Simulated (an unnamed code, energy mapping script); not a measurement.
# GdTe in the rock-salt structure: energy mapping under PBE+U (6 eV), part 3 of 3

Wanted: the magnetic order of GdTe in the rock-salt structure, its couplings and an estimate of its ordering temperature, by PBE+U (6 eV).

PBE with U = 6 eV on Gd f, ortho-atomic projectors; plane waves, U on orthogonalised atomic orbitals unless named otherwise, collinear spin, no spin–orbit coupling.

So far. Step 8 (Run 5 (parallel; cell C, 6 atoms)): The run ends ferromagnetic. For each magnetic atom its energy differs from the parallel run of the first cell by 0.69 meV, an error that one common reference would have brought in. Step 9 (Uncompensated ++− start in cell C (6 atoms)): The run ends ferrimagnetic, 10.04 meV a magnetic atom below the parallel order of its cell (energies taken at zero occupation width, not the printed F).

### Step 10. Run 7 (parallel; cell D, 6 atoms)

A new cell needs its own zero of energy.

This run holds the same structure in another cell (c 10.801 → 9.860 Å, α 90.0 → 102.9°, β 90.0 → 102.9°, γ 120.0 → 90.0°).

Input file input.yaml:

```yaml
crystal:
  lattice:
    - [0.0, 3.117913849, 3.117913849]
    - [0.0, 3.117913849, -3.117913849]
    - [-9.353741547, -3.117913849, 0.0]
  atoms:
    - { symbol: Gd, position: [0.0, 0.0, 0.0], spin: 7.0 }
    - { symbol: Gd, position: [0.333333333, 0.333333333, 0.666666667], spin: 7.0 }
    - { symbol: Gd, position: [0.666666667, 0.666666667, 0.333333333], spin: 7.0 }
    - { symbol: Te, position: [0.833333333, 0.833333333, 0.666666667] }
    - { symbol: Te, position: [0.166666667, 0.166666667, 0.333333333] }
    - { symbol: Te, position: [0.5, 0.5, 0.0] }
magnetization:
  spin_polarized: true
kpoints:
  mp_grid: { grid: [9, 9, 9] }
hamiltonian:
  xc: pbe
  hubbard:
    sites:
      - { species: Gd, l: f, u_eff: 6.0 }
      - { site: 0, l: f, u_eff: 6.0, starting_ns: [{ spin: up, occupation_matrix: gd1_major }, { spin: down, occupation_matrix: gd1_minor }] }
      - { site: 1, l: f, u_eff: 6.0, starting_ns: [{ spin: up, occupation_matrix: gd1_major }, { spin: down, occupation_matrix: gd1_minor }] }
      - { site: 2, l: f, u_eff: 6.0, starting_ns: [{ spin: up, occupation_matrix: gd1_major }, { spin: down, occupation_matrix: gd1_minor }] }
    projectors: ortho-atomic
    occupation_matrices:
      gd1_major:
        matrix:
          - [0.999, 0.0, 0.0, 0.0, 0.0, 0.0, 0.0]
          - [0.0, 0.999, 0.0, 0.0, 0.0, 0.0, 0.0]
          - [0.0, 0.0, 0.999, 0.0, 0.0, 0.0, 0.0]
          - [0.0, 0.0, 0.0, 0.999, 0.0, 0.0, 0.0]
          - [0.0, 0.0, 0.0, 0.0, 0.999, 0.0, 0.0]
          - [0.0, 0.0, 0.0, 0.0, 0.0, 0.999, 0.0]
          - [0.0, 0.0, 0.0, 0.0, 0.0, 0.0, 0.999]
      gd1_minor:
        matrix:
          - [0.006, 0.0, 0.0, 0.0, 0.0, 0.0, 0.0]
          - [0.0, 0.004, 0.0, 0.0, 0.0, -0.002, 0.0]
          - [0.0, 0.0, 0.004, 0.0, 0.0, 0.0, 0.002]
          - [0.0, 0.0, 0.0, 0.003, 0.0, 0.0, 0.0]
          - [0.0, 0.0, 0.0, 0.0, 0.001, 0.0, 0.0]
          - [0.0, -0.002, 0.0, 0.0, 0.0, 0.005, 0.0]
          - [0.0, 0.0, 0.002, 0.0, 0.0, 0.0, 0.005]
scf:
  occupations: { method: fermi_dirac, width: 0.05 }
output:
  eigenvalues: true
```

Command:

```console
$ dft run input.yaml --threads 4 --pin off --max-ram 8192MiB --backend cpu --events-out ev --progress --plain --runs-dir out
```

Numbers of over 12 decimals in the logs are rounded to 6 here.

What it wrote:

```text
[...]
Crystal: 6 atoms, lattice volume = 181.863 Å³
Basis set: ecut = 420 eV, 3615 PW (Γ)
Bands: 74, of which v1, the nominal top of the filled ones, is band 51 counted from 1 (50 counted from 0)
Symmetry: 24 space group operations
k-points: 125 of 729
[...]
Starting moments: Σ|m| = 21 μB on 3 of 6 sites
[...]
k-point 0 ↑: bands = [... 47 lower, 3.5479, 3.5562, 3.5565, 3.5565, 7.8726, 7.8726, 9.9016, 9.9016, ... 19 higher]
  k-point 1 ↑: bands = [... 47 lower, 3.5504, 3.5559, 3.5562, 3.5562, 7.9063, 7.9175, 9.8735, 9.8735, ... 19 higher]
  k-point 2 ↑: bands = [... 47 lower, 3.5524, 3.5548, 3.5553, 3.5553, 7.9877, 8.0599, 9.8582, 9.8582, ... 19 higher]
  k-point 124 ↓: bands = [... 47 lower, 14.7759, 14.7822, 14.7829, 14.7838, 14.7863, 14.7875, 14.7887, 14.8153, ... 19 higher]
Occupation matrices written to <dir>
[key lines of the parts left out:]
SCF converged after 12 iterations
Magnetization: 21.8750 μB (61.9375 up, 40.0625 down)
Free energy (F): -48944.011296 eV
Fermi energy:    13.022426 eV
```

Run time: 56 s. Hardware: 4 threads of Arm Neoverse V2, shared host; peak memory 2.7 GiB; 3.6 min of CPU time.

The run ends ferromagnetic. For each magnetic atom its energy differs from the parallel run of the first cell by 1.83 meV, an error that one common reference would have brought in.

### Step 11. Run 8 (uncompensated ++−; cell D, 6 atoms)

This order reverses 5.33 of the 12 neighbours at 4.41 Å and 1.33 of the 6 neighbours at 6.24 Å, counted for an average magnetic atom.

Edit input.yaml of step 10 so:

```diff
@@ -8,3 +8,3 @@
     - { symbol: Gd, position: [0.333333333, 0.333333333, 0.666666667], spin: 7.0 }
-    - { symbol: Gd, position: [0.666666667, 0.666666667, 0.333333333], spin: 7.0 }
+    - { symbol: Gd, position: [0.666666667, 0.666666667, 0.333333333], spin: -7.0 }
     - { symbol: Te, position: [0.833333333, 0.833333333, 0.666666667] }
@@ -23,3 +23,3 @@
       - { site: 1, l: f, u_eff: 6.0, starting_ns: [{ spin: up, occupation_matrix: gd1_major }, { spin: down, occupation_matrix: gd1_minor }] }
-      - { site: 2, l: f, u_eff: 6.0, starting_ns: [{ spin: up, occupation_matrix: gd1_major }, { spin: down, occupation_matrix: gd1_minor }] }
+      - { site: 2, l: f, u_eff: 6.0, starting_ns: [{ spin: up, occupation_matrix: gd1_minor }, { spin: down, occupation_matrix: gd1_major }] }
     projectors: ortho-atomic
```

What it wrote:

```text
[...]
Crystal: 6 atoms, lattice volume = 181.863 Å³
Basis set: ecut = 420 eV, 3615 PW (Γ)
Bands: 74, of which v1, the nominal top of the filled ones, is band 51 counted from 1 (50 counted from 0)
Symmetry: 8 space group operations
k-points: 125 of 729
[...]
Starting moments: Σ|m| = 21 μB on 3 of 6 sites
[...]
k-point 1 ↑: bands = [... 47 lower, 9.8803, 9.9558, 9.9558, 10.6318, 10.7912, 10.7912, 11.1646, 11.5664, ... 19 higher]
  k-point 2 ↑: bands = [... 47 lower, 9.8644, 10.0215, 10.0215, 10.1610, 10.6722, 10.6722, 11.1078, 11.6818, ... 19 higher]
  k-point 124 ↓: bands = [... 47 lower, 12.4554, 13.1110, 14.2290, 14.4372, 14.5219, 14.7220, 14.7504, 14.7683, ... 19 higher]
Occupation matrices written to <dir>
[key lines of the parts left out:]
SCF converged after 13 iterations
Magnetization: 7.3200 μB (54.6600 up, 47.3400 down)
Free energy (F): -48944.034398 eV
Fermi energy:    13.008513 eV
```

It took 67 s on 4 threads; peak memory 2.8 GiB; 4.4 min of CPU time.

The run ends ferrimagnetic, 8.14 meV a magnetic atom below the parallel order of its cell (energies taken at zero occupation width, not the printed F).

### Step 12. Mapping onto a Heisenberg model

Each energy difference is a sum of couplings weighted by the pairs that the order reverses. A few near shells are fitted to the differences by least squares. Energies are those extrapolated to zero occupation width, not the free energies F.

The orders side by side; each is measured from the parallel order in the same cell and on the same mesh:

| order | atoms | energy (meV a magnetic atom) | moments (μB) | moments kept as typed | opposed neighbours at 4.41, 6.24 Å |
| --- | --- | --- | --- | --- | --- |
| parallel in cell A | 4 | 0.00 | 7.18 | yes | 0, 0 |
| compensated +− in cell A | 4 | 7.58 | 7.15 | yes | 8, 0 |
| parallel in cell B | 4 | 0.00 | 7.16 | yes | 0, 0 |
| compensated +− in cell B | 4 | -27.13 | 7.22 | yes | 6, 6 |
| parallel in cell C | 6 | 0.00 | 7.16 | yes | 0, 0 |
| uncompensated ++− in cell C | 6 | -10.04 | 7.19 to 7.20 | yes | 4, 4 |
| parallel in cell D | 6 | 0.00 | 7.15 | yes | 0, 0 |
| uncompensated ++− in cell D | 6 | -8.14 | 7.17 | yes | 5.33, 1.33 |

Fitted to E = −Σ J e·e over ordered pairs of unit vectors (J > 0 favours parallel moments):

| pair | distance (Å) | neighbours | J (meV) |
| --- | --- | --- | --- |
| Gd–Gd | 4.41 | 12 | 0.310 |
| Gd–Gd | 6.24 | 6 | -2.33 |

Adding the shell at 7.64 Å gives 0.44, -2.3 and -0.059 meV.

Limits of this fit: it misses the energies by up to 6.1 meV, so no temperature is drawn.

### Step 13. Outcome

| Property | Result |
| --- | --- |
| lowest order tried | compensated +− in cell B |
| largest fitted value, Gd–Gd at 6.24 Å | -2.33 meV |

What this shows: Of the orders tried, GdTe in the rock-salt structure prefers the order “compensated +− in cell B” under PBE+U (6 eV), with 6 of 12 neighbours at 4.41 Å and 6 of 6 neighbours at 6.24 Å opposed. The largest fitted coupling is the Gd–Gd pair at 6.24 Å, antiferromagnetic at -2.3 meV, across a ligand at about 180°. The orders also reverse pairs at 7.64 and 8.82 Å, which are not fitted, so the fitted values hold their part too. With 4 differences for 2 couplings the fit misses by 6.1 meV at most, which is not small: farther shells, terms beyond the Heisenberg form or the mesh can cause that. In the fitted orders moments change by up to 0.77 % against the parallel run of the same cell, so their size stays put. Every order is gapless on its mesh at this level. In a metal exchange reaches farther, and a short model of fixed moments is less apt. The cell was built from a prototype and relaxed; a distortion that needs a larger cell, or another structure that the compound may prefer, is not captured.

[Logs and program files are shortened in this print: banners, set-up blocks, solver, clock and traceback lines can be left out without a mark of their own.]

[Logs are printed without paths, hosts, clocks, repeated set-up lines and the standing remarks that a program may print on its own settings, such as how far it seeks lower states.]

[Hosts, paths, dates, database ids (printed as entryN), source tags and the programs' standing remarks are cut or masked in the printed files.]

[Where a cell is said to come from a database of computed structures, the database is the Materials Project.]
